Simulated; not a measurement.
# Structural relaxation of random alloy of the hcp Co-W line, x = 0.1562 (64 atoms), part 2 of 4

Wanted: the relaxed structure of random alloy of the hcp Co-W line, x = 0.1562 (64 atoms) and its electronic structure.

Kohn-Sham DFT, PBE, PAW (set soft_2), plane waves.

The cell: 54 Co and 10 W. The host structure and its lattice constant were typed by rule, without a check against the phase diagram. No spin–orbit coupling is included.

So far. Step 2 (Single point at the start): The r.m.s. force component of 0.56 eV/Å sets the starting point.

### 3. Cell and atoms relaxed

The cell is relaxed with the atoms, since the starting lattice needn't suit this functional.

Contents of input.yaml:

```yaml
crystal:
  lattice:
    - [10.14096, 0.0, 0.0]
    - [-5.07048, 8.78233, 0.0]
    - [0.0, 0.0, 8.33144]
  atoms:
    [... the 64 atom lines of step 2 ...]
magnetization:
  spin_polarized: true
kpoints:
  mp_grid: { grid: [2, 2, 2] }
hamiltonian:
  xc: pbe
scf:
  occupations: { method: fermi_dirac, width: 0.1 }
  lower_state_search: "off"
output:
  forces: true
relax:
  f_tol: 0.04
  max_steps: 150
  cell: {}
```

The run is started by

```
> dft run input.yaml --threads 6 --pin off --max-ram 76800MiB --backend cuda --events-out ev --progress --plain --runs-dir out
```

Numbers of over 12 decimals in the logs are rounded to 6 here.

The log of the run:

```text
[...]
GPU FFT provider: cuFFT
GPU libraries: cuBLAS 13.8.2, cuFFT 12.4.0, cuSOLVER 12.3.4
Crystal: 64 atoms, lattice volume = 742.009 Å³
Basis set: ecut = 420 eV, 14439 PW (Γ), exchange–correlation on 144×144×120 points (8 copies of the dense FFT grid, shifted against one another)
Bands: 690, of which v1, the nominal top of the filled ones, is band 529 counted from 1 (528 counted from 0)
Symmetry: 1 space group operations
[...]
k-points: 8
[...]
Starting moments: Σ|m| = 91.8 μB on 54 of 64 sites
[...]
GPU buffer pool allocated for 311040 grid points (all kernels)
[...]
SCF iter   1: F=—  HF=-380713.476100 eV  |F-HF|=—  |Δ(HF+E_count)|=         —  Δρ=1.81e-1 (↑7.52e-2 ↓1.81e-1)  dr2=1.14e3  dr2_m=3.35e1  M=52.775 μB ∫|m|=59.547 μB  β_m=0.30  ethr=3.10e-3  ⟨swp⟩=4.0  Hψ=32136  notcnv=0  defer=800
[...]
SCF iter  46: F=-380655.444962 eV  HF=-380655.444962 eV  |F-HF|=2.97e-8  |Δ(HF+E_count)|=   3.73e-9  Δρ=1.89e-6 (↑1.25e-6 ↓1.89e-6)  dr2=3.65e-8  dr2_m=8.66e-9  M=59.942 μB ∫|m|=71.823 μB  ethr=9.45e-12  ⟨swp⟩=2.0  Hψ=19671  notcnv=0
SCF 1 converged in 46 iterations: F = -380655.444962 eV  dr2 = 3.65e-8
[...]
relax step   1: F+E_penalty+E_count = -380655.44496152 eV  Δ(F+E_penalty+E_count) = +0.000e0 eV  max|allowed force component| = 2.107e0 eV/Å  Δτ_max = 0.0000 Å  P = +0.751 GPa  Ω = 742.009 Å³  (46 SCF iters, dr2 threshold 1.00e-7 eV, accepted)
[...]
relax step   2: F+E_penalty+E_count = -380657.12822433 eV  Δ(F+E_penalty+E_count) = -1.683e0 eV  max|allowed force component| = 7.471e-1 eV/Å  Δτ_max = 0.1205 Å  P = -1.219 GPa  Ω = 743.008 Å³  energy of the carried Pulay correction = -9.740e-4 eV  (24 SCF iters, dr2 threshold 6.40e-6 eV, accepted)
[...]
relax step   3: F+E_penalty+E_count = -380657.50387622 eV  Δ(F+E_penalty+E_count) = -3.757e-1 eV  max|allowed force component| = 1.339e-1 eV/Å  Δτ_max = 0.0840 Å  P = +2.269 GPa  Ω = 730.124 Å³  energy of the carried Pulay correction = +1.168e-2 eV  (25 SCF iters, dr2 threshold 6.40e-6 eV, accepted)
[...]
relax step   4: F+E_penalty+E_count = -380657.56429593 eV  Δ(F+E_penalty+E_count) = -6.042e-2 eV  max|allowed force component| = 2.255e-2 eV/Å  Δτ_max = 0.0137 Å  P = -0.053 GPa  Ω = 737.391 Å³  energy of the carried Pulay correction = +4.514e-3 eV  (21 SCF iters, dr2 threshold 6.40e-6 eV, accepted)
[...]
relax step   5: F+E_penalty+E_count = -380657.56507141 eV  Δ(F+E_penalty+E_count) = -7.755e-4 eV  max|allowed force component| = 7.928e-3 eV/Å  Δτ_max = 0.0038 Å  P = +0.013 GPa  Ω = 737.205 Å³  energy of the carried Pulay correction = +4.697e-3 eV  (24 SCF iters, dr2 threshold 1.57e-8 eV, accepted)
[...]
relax step   6: F+E_penalty+E_count = -380657.56154225 eV  Δ(F+E_penalty+E_count) = +3.529e-3 eV  max|allowed force component| = 7.948e-3 eV/Å  Δτ_max = 0.0000 Å  P = +0.007 GPa  Ω = 737.205 Å³  stress off target by 2.55e-2 GPa  SCF on the basis re-selected at this cell (its energy is not comparable with the rows above)  (16 SCF iters)
basis re-selected at this cell: Δ(F+E_penalty+E_count) = +3.529e-3 eV, ΔP = -0.006 GPa vs the last step (what re-selecting the basis moved, of the pressure what is left beyond the Pulay correction that the steps carried, after the strain that the cell walked since its last selection, [...]
SCF converged after 16 iterations
Magnetization: 58.1506 μB (558.0753 up, 499.9247 down)
Absolute magnetization: 70.3612 μB (∫|ρ↑−ρ↓|, with the PAW one-centre terms)
[...]
Per-site moments (μB) at R_I (Å): [(1.168479, 1.011941), (-0.231804, 1.027997), (1.013579, 1.010660), (1.723975, 1.028344), (1.151151, 1.002026), [...]
Free energy (F): -380657.561542 eV
[...]
Internal energy: -380655.261294 eV  (E = F + TS)
E sigma→0 (E₀):  -380656.411418 eV
Entropy (-TS):   -2.300248 eV (-35.941 meV/atom)
Fermi energy:    19.672913 eV
[...]
--- Forces (eV/Å), atoms counted from 1 ---
  atom   1  Co     0.00134675     0.00131930    -0.00180808
  atom   2  W     -0.00255275    -0.00271908     0.00159259
  atom   3  Co     0.00000532    -0.00013958     0.00142656
  atom   4  Co     0.00228624     0.00012681     0.00116133
  atom   5  Co     0.00086573     0.00003941     0.00136054
  atom   6  Co     0.00130545     0.00084467     0.00033277
  atom   7  Co    -0.00075382     0.00290515     0.00122569
  atom   8  Co     0.00019149    -0.00129096     0.00020474
  atom   9  W      0.00073814     0.00110769     0.00386415
  atom  10  Co     0.00123085    -0.00241171    -0.00091457
  atom  11  Co     0.00165779     0.00083642     0.00007918
  atom  12  W      0.00014467     0.00060433     0.00243691
  atom  13  Co     0.00158316     0.00074801     0.00015133
  atom  14  Co    -0.00164841     0.00056880     0.00062568
[...]
atom  63  Co    -0.00146738     0.00162441    -0.00003108
  atom  64  Co    -0.00139271     0.00100428     0.00039073
  max |Σ_I F_I| component: 6.51e-7 eV/Å
--- Stress (GPa, compression-positive) ---
        0.011684       0.005554       0.001679
        0.005554       0.023139       0.001814
        0.001679       0.001814      -0.013374
  P = ⅓ Tr σ = 0.0071 GPa (0.071 kbar)
--- Band table (eV; the first three rows and the last of 16) ---
[...]
--- Relaxed structure (5 steps of the walk, 5 accepted, 1 SCFs on fresh bases) ---
  F+E_penalty+E_count = -380657.56154225 eV   max|allowed force component| = 7.948e-3 eV/Å   (the final SCF, on the basis selected at the relaxed cell)
  cell:  # Å, volume = 737.2055 Å³
    - [10.179325, 0.00285706, -0.011472]
    - [-5.087188, 8.819070, 0.00774154]
    - [-0.00942486, 0.00190264, 8.210641]
  atoms:
    - { symbol: Co, position: [0.00672919, 1.003337, 0.995530] }
    - { symbol: W, position: [0.089580, 0.174232, 0.254087] }
    - { symbol: Co, position: [0.0034602, 0.999805, 0.505558] }
    - { symbol: Co, position: [0.085703, 0.170125, 0.749659] }
[...]
- { symbol: Co, position: [0.838964, 0.918864, 0.753776] }
```

Run time: 49 s. Hardware: 1 × NVIDIA H100 80GB HBM3 with 6 threads of AMD EPYC 7R13 (Zen 3), shared host; peak memory 1.7 GiB.

That memory is the host's; the program planned up to 21.9 GiB on the GPU.

The program notes that the band table was not solved further than the SCF left it.

Step by step:

```
step  energy less that of the first step (eV)  largest force component (eV/Å)  pressure (GPa)  volume (Å³)
   1                                   0.0000                          2.1072            0.75       742.01
   2                                  -1.6833                          0.7471           -1.22       743.01
   3                                  -2.0589                          0.1339            2.27       730.12
   4                                  -2.1193                          0.0225           -0.05       737.39
   5                                  -2.1201                          0.0079            0.01       737.21
  6*                                  -2.1166                          0.0079            0.01       737.21
```

Relaxation steps marked * repeat the geometry before them on a plane-wave basis chosen anew for their cell, so energy and pressure can jump there.

```
     cell as run  before   after  change
           a (Å)  10.141  10.179  +0.4 %
           b (Å)  10.141  10.181  +0.4 %
           c (Å)   8.331   8.211  -1.4 %
           α (°)   90.00   89.91  -0.1 %
           β (°)   90.00   90.13  +0.1 %
           γ (°)  120.00  119.96  -0.0 %
volume (Å³/atom)   11.59   11.52  -0.6 %
```

The atoms that moved most (Å, as changes of fractional coordinates times the final cell):

```
atom      dx      dy      dz  length
 W51   0.048   0.122   0.105   0.167
 W35  -0.116  -0.060  -0.096   0.162
 W61   0.045  -0.090  -0.123   0.158
 W54  -0.032  -0.023   0.140   0.145
 W12   0.006   0.087  -0.107   0.138
Co30  -0.092  -0.003  -0.092   0.130
 W36   0.017   0.036   0.116   0.123
 W62  -0.069  -0.087   0.019   0.112
```

The relaxation changed the energy by -33.1 meV/atom, and atoms moved by 0.074 Å r.m.s., 0.17 Å at most.

### 4. Structure statistics after relaxation

Bonds before and after, by the cutoffs listed below:

```
 pair  bonds before  bonds after  mean before (Å)  mean after (Å)  spread before (Å)  spread after (Å)
Co-Co           271          271            2.540           2.525              0.026             0.046
 Co-W           106          106            2.542           2.555              0.029             0.056
  W-W             7            7            2.542           2.684              0.018             0.045
```

Density 11.3 g/cm³, 11.52 Å³ an atom.

Pair distribution functions g(r), in bins of 0.1 Å:

```
r (Å)  total  Co-Co   Co-W   W-W
 2.35   0.00   0.00   0.00  0.00
 2.45   5.30   6.26   3.20  0.00
 2.55   9.95   9.94  10.90  0.00
 2.65   1.69   0.93   3.29  6.68
 2.75   0.19   0.00   0.29  4.68
 2.85   0.00   0.00   0.00  0.00
 2.95   0.00   0.00   0.00  0.00
 3.05   0.00   0.00   0.00  0.00
 3.15   0.00   0.00   0.00  0.00
 3.25   0.00   0.00   0.00  0.00
 3.35   0.00   0.00   0.00  0.00
 3.45   0.33   0.17   0.73  0.97
 3.55   2.38   2.42   2.32  1.86
 3.65   1.38   1.61   0.82  0.89
 3.75   0.17   0.06   0.47  0.00
 3.85   0.02   0.00   0.07  0.00
 3.95   0.11   0.00   0.41  0.00
 4.05   0.42   0.52   0.20  0.00
 4.15   0.47   0.54   0.32  0.00
 4.25   0.33   0.13   0.84  0.64
 4.35   4.07   4.09   4.01  4.39
 4.45   3.75   4.12   2.76  3.57
 4.55   0.45   0.22   1.00  1.13
 4.65   0.10   0.00   0.35  0.54
 4.75   1.36   1.22   1.68  2.07
 4.85   2.76   3.19   1.85  0.00
 4.95   0.54   0.35   1.06  0.48
 5.05   1.13   1.13   1.11  1.38
 5.15   0.92   0.91   0.90  1.34
 5.25   0.03   0.00   0.12  0.00
 5.35   0.00   0.00   0.00  0.00
 5.45   0.01   0.00   0.00  0.39
 5.55   0.18   0.10   0.38  0.38
 5.65   2.04   2.12   1.94  0.73
 5.75   1.09   1.10   1.08  0.71
 5.85   0.15   0.04   0.44  0.34
 5.95   0.96   0.96   0.95  0.99
 6.05   1.75   1.91   1.43  0.64
 6.15   0.69   0.52   1.00  2.18
 6.25   1.21   1.21   1.19  1.51
 6.35   1.06   1.10   1.02  0.29
 6.45   0.67   0.64   0.76  0.84
 6.55   1.64   1.81   1.19  1.37
 6.65   1.70   1.51   2.13  2.39
```

Neighbours by pair of elements; one cutoff, the widest of the pairs' first minima of g(r), serves all pairs of this metal:

```
pair A-B  cutoff (Å)  bonds  mean length (Å)  spread (Å)  shortest (Å)  B about A  A about B
   Co-Co        3.08    271             2.52       0.046          2.43       10.0       10.0
    Co-W        3.08    106             2.56       0.056          2.44       1.96       10.6
     W-W        3.08      7             2.68       0.045          2.62        1.4        1.4
```

How many atoms have how many bonded neighbours:

```
element  mean  12
     Co    12  54
      W    12  10
```

First main peaks of g(r), for some of the pairs, lie near 2.52 Å (Co-Co), 2.55 Å (Co-W) and 2.69 Å (W-W). Counting bonds as in the table, all Co atoms have 12 and all W atoms have 12 bonded neighbours.

(Continued in part 3 of 4.)

[Logs are printed without paths, hosts, clocks, repeated set-up lines and the standing remarks that a program may print on its own settings, such as how far it seeks lower states.]

[Hosts, paths, dates, database ids (printed as entryN), source tags and the programs' standing remarks are cut or masked in the printed files.]
